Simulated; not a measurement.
**Nb(110) / 4.5 Å / 7 layers W(110) / 4.5 Å / Nb(110): current against voltage**

Aim: the current through Nb(110) / 4.5 Å / 7 layers W(110) / 4.5 Å / Nb(110) against voltage, with the density solved under bias.

Calculated with an electronic-structure code; plane-wave DFT, PBE, PAW files; density and current solved under bias between two reservoirs (Landauer), atoms on ideal sites; PAW set soft_1.

**1. Starting point**

The cell holds 29 atoms: 22 Nb and 7 W. Cell: a = 2.863 Å, b = 2.863 Å, c = 82.061 Å, α = 90.0°, β = 90.0°, γ = 109.5°. It derives from Nb and W. Regions: left lead, 11 atoms (11 Nb); right lead, 11 atoms (11 Nb); film, 7 atoms (7 W). Vacuum lies along c.

**2. With a voltage probe of 50 meV**

The density is solved on a 7×7 mesh with one point along the slab's normal, since vacuum closes the cell; the transmission takes a finer 14×14 mesh, because tunnelling weighs small parts of the zone. The current is taken at 300 K, and the energy step of 0.036 eV resolves that Fermi function; the density is filled with the wider smearing of 0.1 eV, which the coarser mesh needs. The outer part of each lead acts as a reservoir. The middle film gets a voltage probe: a level width of 0.05 eV and a Fermi level of its own, at which no net current enters it.

Contents of input.yaml:

```yaml
crystal:
  lattice:
    - [1.65315, -2.3379071506, 0.0]
    - [1.65315, 2.3379071506, 0.0]
    - [0.0, 0.0, 82.06056297]
  atoms:
    - { symbol: Nb, position: [0.0, 0.0, 0.0853028513] }
    - { symbol: Nb, position: [0.5, 0.5, 0.1137928722] }
    - { symbol: Nb, position: [0.0, 0.0, 0.142282893] }
    - { symbol: Nb, position: [0.5, 0.5, 0.1707729139] }
    - { symbol: Nb, position: [0.0, 0.0, 0.1992629347] }
    - { symbol: Nb, position: [0.5, 0.5, 0.2277529556] }
    - { symbol: Nb, position: [0.0, 0.0, 0.2562429764] }
    - { symbol: Nb, position: [0.5, 0.5, 0.2847329973] }
    - { symbol: Nb, position: [0.0, 0.0, 0.3132230182] }
    - { symbol: Nb, position: [0.5, 0.5, 0.341713039] }
    - { symbol: Nb, position: [0.0, 0.0, 0.3702030599] }
    - { symbol: W, position: [0.5, 0.5, 0.4250406071] }
    - { symbol: W, position: [0.0, 0.0, 0.4500270714] }
    - { symbol: W, position: [0.5, 0.5, 0.4750135357] }
    - { symbol: W, position: [0.0, 0.0, 0.5] }
    - { symbol: W, position: [0.5, 0.5, 0.5249864643] }
    - { symbol: W, position: [0.0, 0.0, 0.5499729286] }
    - { symbol: W, position: [0.5, 0.5, 0.5749593929] }
    - { symbol: Nb, position: [0.0, 0.0, 0.6297969401] }
    - { symbol: Nb, position: [0.5, 0.5, 0.658286961] }
    - { symbol: Nb, position: [0.0, 0.0, 0.6867769818] }
    - { symbol: Nb, position: [0.5, 0.5, 0.7152670027] }
    - { symbol: Nb, position: [0.0, 0.0, 0.7437570236] }
    - { symbol: Nb, position: [0.5, 0.5, 0.7722470444] }
    - { symbol: Nb, position: [0.0, 0.0, 0.8007370653] }
    - { symbol: Nb, position: [0.5, 0.5, 0.8292270861] }
    - { symbol: Nb, position: [0.0, 0.0, 0.857717107] }
    - { symbol: Nb, position: [0.5, 0.5, 0.8862071278] }
    - { symbol: Nb, position: [0.0, 0.0, 0.9146971487] }
kpoints:
  mp_grid: { grid: [7, 7, 1] }
hamiltonian:
  xc: pbe
  pseudopotentials: { kind: paw, paw: { folder: soft_1 } }
scf:
  occupations: { method: fermi_dirac, width: 0.1 }
  max_iter: 80
output:
  current_voltage:
    leads: [[4, 6], [22, 24]]
    bias: [0.5]
    kmesh: [14, 14]
    de: 0.036
    electrode_ends: [10, 18]
    voltage_probe: { sites: [11, 17], broadening: 0.05 }
  write_potential: true
  write_density: true
  volumetric_format: npy
```

Run with:

```sh
dft run input.yaml --threads 4 --pin off --max-ram 15360MiB --backend cpu --events-out ev --progress --plain --runs-dir out
```

Numbers of over 12 decimals in the logs are rounded to 6 here.

Output:

```text
Engine: dft, aarch64-unknown-linux-gnu
Pseudopotentials: kind: paw
Pseudopotential: Nb, paw, valence charge 13, recommended cutoff 420 eV (normal), soft_1/Nb.paw
Pseudopotential: W, paw, valence charge 14, recommended cutoff 420 eV (normal), soft_1/W.paw
Functional definition: PBE
  parameter kappa = 0.804
  parameter beta = 0.066725
  exchange = pbe_x(kappa = kappa, mu = beta*pi^2/3)
  correlation = pbe_c(beta = beta)
Crystal: 29 atoms, lattice volume = 634.314 Å³
Basis set: ecut = 420 eV, 12433 PW (Γ)
Bands: 231, of which v1, the nominal top of the filled ones, is band 192 counted from 1 (191 counted from 0)
Symmetry: 8 space group operations
Space group: Cmmm (ITA 65), of the structure as read, at distance tolerance 8.6e-5 Å
k-points: 16 of 49
Non-local potential: Nb, projectors of the file, l = 0: 3, l = 1: 2, l = 2: 2, l = 3: 1
Non-local potential: W, projectors of the file, l = 0: 3, l = 1: 2, l = 2: 2, l = 3: 1
PAW form: soft (Blöchl's): semilocal exchange-correlation on the pseudo side does not see the compensation charge
PAW one-centre angular grid: Nb, 590 points (default); XC on 64 Gauss nodes
PAW one-centre angular grid: W, 590 points (default); XC on 64 Gauss nodes
Initial density: superposition of atomic densities (neutral atoms: chi_scale 0, normalization atom)
Initial wavefunctions: pseudopotential atomic-orbital guess
Functional: x = pbe(κ = 0.804, μ = 0.219515), c = pbe(β = 0.066725)
SCF iter   1: F=—  HF=-172863.945818 eV  |F-HF|=—  |Δ(HF+E_count)|=         —  Δρ=7.57e-2  dr2=6.55e2  ethr=3.10e-3  ⟨swp⟩=8.1  Hψ=15495  notcnv=0  defer=3
preconditioner: auto → LDOS  [metal: Δε(μ)=0.002 eV  Ē_g=4.220 eV  σ=0.100 eV  W_gap=0.00  n_scr=164 (ndim 8)  ℏωp=18.2 eV  f_vac=0.144  D(μ)=25.86/eV (n_scr^D=240)  β→1.0]
SCF iter   2: F=—  HF=-172855.223521 eV  |F-HF|=—  |Δ(HF+E_count)|=    8.72e0  Δρ=4.85e-2  dr2=1.38e3  ethr=3.10e-3  ⟨swp⟩=12.2  Hψ=21397  notcnv=0  defer=55
SCF iter   3: F=—  HF=-172845.284872 eV  |F-HF|=—  |Δ(HF+E_count)|=    9.94e0  Δρ=1.41e-2  dr2=4.78e1  ethr=3.10e-3  ⟨swp⟩=9.6  Hψ=13310  notcnv=0  defer=19
SCF iter   4: F=—  HF=-172845.527766 eV  |F-HF|=—  |Δ(HF+E_count)|=   2.43e-1  Δρ=6.07e-3  dr2=4.02e0  ethr=3.10e-3  ⟨swp⟩=3.7  Hψ=5308  notcnv=0  defer=25
SCF iter   5: F=—  HF=-172845.350123 eV  |F-HF|=—  |Δ(HF+E_count)|=   1.78e-1  Δρ=1.70e-3  dr2=5.57e-1  ethr=1.05e-3  ⟨swp⟩=3.4  Hψ=5316  notcnv=0  defer=27
SCF iter   6: F=—  HF=-172845.283601 eV  |F-HF|=—  |Δ(HF+E_count)|=   6.65e-2  Δρ=8.91e-4  dr2=4.84e-2  ethr=1.45e-4  ⟨swp⟩=2.9  Hψ=5354  notcnv=0  defer=24
SCF iter   7: F=—  HF=-172845.275342 eV  |F-HF|=—  |Δ(HF+E_count)|=   8.26e-3  Δρ=9.33e-4  dr2=2.28e-1  ethr=1.26e-5  ⟨swp⟩=3.1  Hψ=6852  notcnv=0  defer=24
SCF iter   8: F=—  HF=-172845.270785 eV  |F-HF|=—  |Δ(HF+E_count)|=   4.56e-3  Δρ=1.78e-4  dr2=2.12e-3  ethr=1.26e-5  ⟨swp⟩=2.2  Hψ=5435  notcnv=0  defer=21
SCF iter   9: F=—  HF=-172845.271354 eV  |F-HF|=—  |Δ(HF+E_count)|=   5.69e-4  Δρ=9.56e-5  dr2=1.92e-4  ethr=5.52e-7  ⟨swp⟩=2.8  Hψ=5450  notcnv=0  defer=21
SCF iter  10: F=—  HF=-172845.271297 eV  |F-HF|=—  |Δ(HF+E_count)|=   5.69e-5  Δρ=3.38e-5  dr2=4.97e-5  ethr=5.01e-8  ⟨swp⟩=3.1  Hψ=6655  notcnv=0  defer=21
SCF iter  11: F=—  HF=-172845.271352 eV  |F-HF|=—  |Δ(HF+E_count)|=   5.51e-5  Δρ=8.68e-6  dr2=3.54e-6  ethr=1.29e-8  ⟨swp⟩=2.5  Hψ=5123  notcnv=0  defer=22
SCF iter  12: F=—  HF=-172845.271355 eV  |F-HF|=—  |Δ(HF+E_count)|=   3.29e-6  Δρ=3.28e-6  dr2=1.98e-7  ethr=9.21e-10  ⟨swp⟩=2.3  Hψ=5270  notcnv=0  defer=22
SCF iter  13: F=-172845.271356 eV  HF=-172845.271356 eV  |F-HF|=5.76e-8  |Δ(HF+E_count)|=   1.93e-7  Δρ=1.01e-6  dr2=7.30e-8  ethr=2.60e-11  ⟨swp⟩=16.8  Hψ=14314  notcnv=0
SCF 1 converged in 13 iterations: F = -172845.271356 eV  dr2 = 7.30e-8
  greatest PAW one-centre occupation: 0.999 electrons in one spin orbital (limit 2), on the W atom at site 14 (counted from 0), in its partial waves of l = 0
bias +0 V, iteration  1: dr2 2.18e-1 eV, mean Fermi level 14.2393 eV
bias +0 V, iteration  2: dr2 4.20e-3 eV, mean Fermi level 14.2388 eV
bias +0 V, iteration  3: dr2 8.21e-4 eV, mean Fermi level 14.2393 eV
bias +0 V, iteration  4: dr2 6.25e-5 eV, mean Fermi level 14.2395 eV
bias +0 V, iteration  5: dr2 5.46e-6 eV, mean Fermi level 14.2396 eV
bias +0 V, iteration  6: dr2 5.19e-7 eV, mean Fermi level 14.2396 eV
bias +0 V, iteration  7: dr2 2.73e-8 eV, mean Fermi level 14.2396 eV
transmission: 365 of 3648 steps passed
transmission: 730 of 3648 steps passed
[...]
transmission: 3648 of 3648 steps passed
bias +0.5 V, iteration  1: dr2 1.89e3 eV, mean Fermi level 14.2760 eV
bias +0.5 V, iteration  2: dr2 3.60e2 eV, mean Fermi level 14.2442 eV
bias +0.5 V, iteration  3: dr2 2.74e0 eV, mean Fermi level 14.2401 eV
bias +0.5 V, iteration  4: dr2 1.21e-1 eV, mean Fermi level 14.2393 eV
bias +0.5 V, iteration  5: dr2 1.34e-3 eV, mean Fermi level 14.2392 eV
bias +0.5 V, iteration  6: dr2 9.68e-4 eV, mean Fermi level 14.2391 eV
bias +0.5 V, iteration  7: dr2 1.82e-4 eV, mean Fermi level 14.2391 eV
bias +0.5 V, iteration  8: dr2 1.04e-5 eV, mean Fermi level 14.2391 eV
bias +0.5 V, iteration  9: dr2 8.49e-7 eV, mean Fermi level 14.2391 eV
bias +0.5 V, iteration 10: dr2 3.96e-8 eV, mean Fermi level 14.2391 eV
transmission: 365 of 3648 steps passed
transmission: 730 of 3648 steps passed
[...]
transmission: 3648 of 3648 steps passed
bias +0.5 V, iteration  1: dr2 2.01e0 eV, mean Fermi level 14.2318 eV
bias +0.5 V, iteration  2: dr2 1.62e-1 eV, mean Fermi level 14.2308 eV
bias +0.5 V, iteration  3: dr2 1.21e-2 eV, mean Fermi level 14.2301 eV
bias +0.5 V, iteration  4: dr2 3.47e-4 eV, mean Fermi level 14.2301 eV
bias +0.5 V, iteration  5: dr2 6.50e-6 eV, mean Fermi level 14.2301 eV
bias +0.5 V, iteration  6: dr2 2.72e-6 eV, mean Fermi level 14.2301 eV
bias +0.5 V, iteration  7: dr2 1.56e-6 eV, mean Fermi level 14.2301 eV
bias +0.5 V, iteration  8: dr2 8.24e-8 eV, mean Fermi level 14.2301 eV
transmission: 365 of 3648 steps passed
transmission: 730 of 3648 steps passed
[...]
transmission: 3648 of 3648 steps passed
bias +0.5 V, iteration  1: dr2 4.60e-1 eV, mean Fermi level 14.2336 eV
bias +0.5 V, iteration  2: dr2 6.65e-2 eV, mean Fermi level 14.2338 eV
bias +0.5 V, iteration  3: dr2 3.40e-3 eV, mean Fermi level 14.2343 eV
bias +0.5 V, iteration  4: dr2 6.59e-5 eV, mean Fermi level 14.2344 eV
bias +0.5 V, iteration  5: dr2 5.36e-6 eV, mean Fermi level 14.2343 eV
bias +0.5 V, iteration  6: dr2 7.23e-7 eV, mean Fermi level 14.2343 eV
bias +0.5 V, iteration  7: dr2 3.55e-7 eV, mean Fermi level 14.2343 eV
bias +0.5 V, iteration  8: dr2 2.43e-8 eV, mean Fermi level 14.2343 eV
transmission: 365 of 3648 steps passed
transmission: 730 of 3648 steps passed
[...]
transmission: 3648 of 3648 steps passed
WARN: The output density's exchange-correlation potential varies sharply where the density is thin. Do not read a vacuum level from v_tot or v_xc, or from such a field of the output density. On a cell that repeats whose density bears no net charge and no dipole along the vacuum's axis use v_es (v_loc + v_h of the components); under efield.dipole_correction with no amplitude use v_es + v_field, which holds any externa [...]
SCF converged after 13 iterations
Free energy (F): -172845.271356 eV
Harris-Foulkes:  -172845.271356 eV  (|F-HF|=5.76e-8)
Internal energy: -172843.994297 eV  (E = F + TS)
E sigma→0 (E₀):  -172844.632826 eV
Entropy (-TS):   -1.277059 eV (-44.037 meV/atom)
Fermi energy:    14.236229 eV
--- Per-component energies (eV) ---
  E_band       = -3884.719759
  E_kinetic    = 11144.700736
  E_local      = -485152.976630  (includes V_loc(G=0)·N_el)
  E_nonlocal   = 1915.588355
  E_hartree    = 238978.102067
  E_xc         = -5509.134076
  E_vxc        = -6019.251398  (∫ρ·V_xc dr)
  E_paw        = -127853.792317  (= ΣΔE_a)
  E_vpaw       = -3729.212023  (= ΣTr[D̂ρ^β])
  E_aug_tail   = 0.001936  (compensation charges beyond the density's cutoff)
  E_ewald      = 193633.515631
  E_smearing   = -1.277059  (= −TS)
  E_closure    = 0.000000  (closes the sum)
  Σ components = -172845.271356   (vs F -172845.271356, Δ=0.00e0)
--- Band table (eV; the first three rows and the last of 16) ---
  k-point 0: bands = [... 188 lower, 14.4227, 14.4250, 14.4346, 14.4346, 14.5412, 14.5425, 14.5646, 14.5646, ... 35 higher]
  k-point 1: bands = [... 188 lower, 14.1411, 14.1420, 14.1678, 14.2234, 14.2244, 14.2368, 14.2962, 14.3024, ... 35 higher]
  k-point 2: bands = [... 188 lower, 13.8818, 13.9488, 13.9489, 14.0318, 14.0320, 14.0491, 14.0493, 14.1279, ... 35 higher]
  k-point 15: bands = [... 188 lower, 15.2305, 15.3289, 15.3423, 15.4152, 15.6827, 15.8982, 15.9064, 15.9104, ... 35 higher]
--- Current–voltage curve ---
  leads      : [4, 6] from 7.00 to 30.38 and [22, 24] from 51.68 to 75.06 Å, reservoirs outside 21.88 and 60.18
  electrodes : end at 30.38 and 51.68 Å
  density    : 389 bands, filled at a thermal energy of 1.000e-1 eV; current at 300 K
  bias (V)   current (A)   every other point   every other energy   edges, levels   drop (V)   electrons moved   misfit (meV)   iterations
        +0      0.0000e0            0.0000e0             0.0000e0        0.0000e0     +0.000            0.00e0           37.7   7
      +0.5     4.4608e-6           5.3570e-6            4.4680e-6       4.9776e-8     +0.473           2.21e-3           41.1   26
  At 0 V the conductance is 1.1568e-5 S, 1.4965e14 S/m².
```

Wall time 41 min (4 threads of Arm Neoverse V1, shared host); peak memory 7.9 GiB.

Numbers from this step:

```
free energy                               : -172845.2714 eV
energy at zero smearing                   : -172844.6328 eV
Fermi energy                              : 14.24 eV
conductance at 0 V                        : 1.50e14 S/m²
conductance at 0 V per cell               : 0.1493 G₀
current at 0.5 V                          : 4.46e-6 A
voltage drop at 0.5 V                     : 0.4732 V
cell area                                 : 7.730 Å²
I/V at the lowest positive bias, per cell : 0.1151 G₀
```

Cell area 7.730 Å². Table of current through one cell, I by bias:

```tsv
bias (V)	current through one cell, I (μA)
0.000	0
0.500	4.46
```

Curves for up to five of the biases; the window between the two Fermi levels is ±V/2. Transmission per spin, zone mean against energy, zero at the mean Fermi level; read off at these points:

```tsv
energy (eV)	0 V	0.5 V
-0.540	-	0.0137
-0.504	-	0.0122
-0.468	-	0.0116
-0.432	-	0.0138
-0.396	-	0.0175
-0.360	-	0.0185
-0.324	-	0.0222
-0.288	0.0261	0.0323
-0.252	0.0345	0.0280
-0.216	0.0372	0.0252
-0.180	0.0383	0.0294
-0.144	0.0445	0.0275
-0.108	0.0447	0.0262
-0.072	0.0585	0.0292
-0.036	0.0643	0.0370
0.000	0.0653	0.0371
0.036	0.0615	0.0343
0.072	0.0583	0.0347
0.108	0.0549	0.0320
0.144	0.0456	0.0353
0.180	0.0435	0.0365
0.216	0.0509	0.0331
0.252	0.0462	0.0315
0.288	0.0440	0.0364
0.324	-	0.0350
0.360	-	0.0335
0.396	-	0.0311
0.432	-	0.0310
0.468	-	0.0299
0.504	-	0.0333
0.540	-	0.0319
```

The open channels of the leads at 0 V, zone mean by energy, zero at the Fermi level:

```tsv
energy (eV)	channels left	channels right
-0.288	1.91	1.91
-0.252	2.14	2.14
-0.216	2.24	2.24
-0.180	2.18	2.18
-0.144	2.16	2.16
-0.108	2.10	2.10
-0.072	2.06	2.06
-0.036	2.02	2.02
0.000	1.98	1.98
0.036	1.84	1.84
0.072	1.80	1.80
0.108	1.64	1.64
0.144	1.56	1.56
0.180	1.49	1.49
0.216	1.41	1.41
0.252	1.36	1.36
0.288	1.32	1.32
```

Table of Hartree potential energy less that at 0 V, planar mean, 0.5 V by z:

```tsv
z (Å)	Hartree potential energy less that at 0 V, planar mean, 0.5 V (eV)
0.0	-0.0062
2.5	0.124
5.0	0.238
7.5	0.245
10.0	0.244
12.5	0.243
15.0	0.241
17.5	0.235
20.0	0.226
22.5	0.227
25.0	0.229
27.5	0.225
30.0	0.221
32.5	0.137
35.0	0.0443
37.5	0.0281
40.0	0.0243
42.5	0.0130
45.0	-4.8e-4
47.5	-0.0162
50.0	-0.143
52.5	-0.207
55.0	-0.239
57.5	-0.235
60.0	-0.241
62.5	-0.241
65.0	-0.248
67.5	-0.253
70.0	-0.255
72.5	-0.255
75.0	-0.255
77.5	-0.235
80.0	-0.113
```

The biased cycles converged, and the potential of a lead differs from one period to the next by at most 41 meV, within some hundredths of an eV as wanted.

By hand: at 0.5 V the transmission averages 0.0321 per spin between −V/2 and V/2, so I ≈ G0 T V = 7.748×10⁻⁵ S × 0.0321 × 0.5 V = 1.2e-6 A, against 4.5e-6 A from the program's sum. The listed transmission is the coherent part alone; the rest of the current passes by way of the voltage probe.

(Continued in part 2 of 2.)

[Logs are printed without paths, hosts, clocks, repeated set-up lines and the standing remarks that a program may print on its own settings, such as how far it seeks lower states.]

[Hosts, paths, dates, database ids (printed as entryN), source tags and the programs' standing remarks are cut or masked in the printed files.]
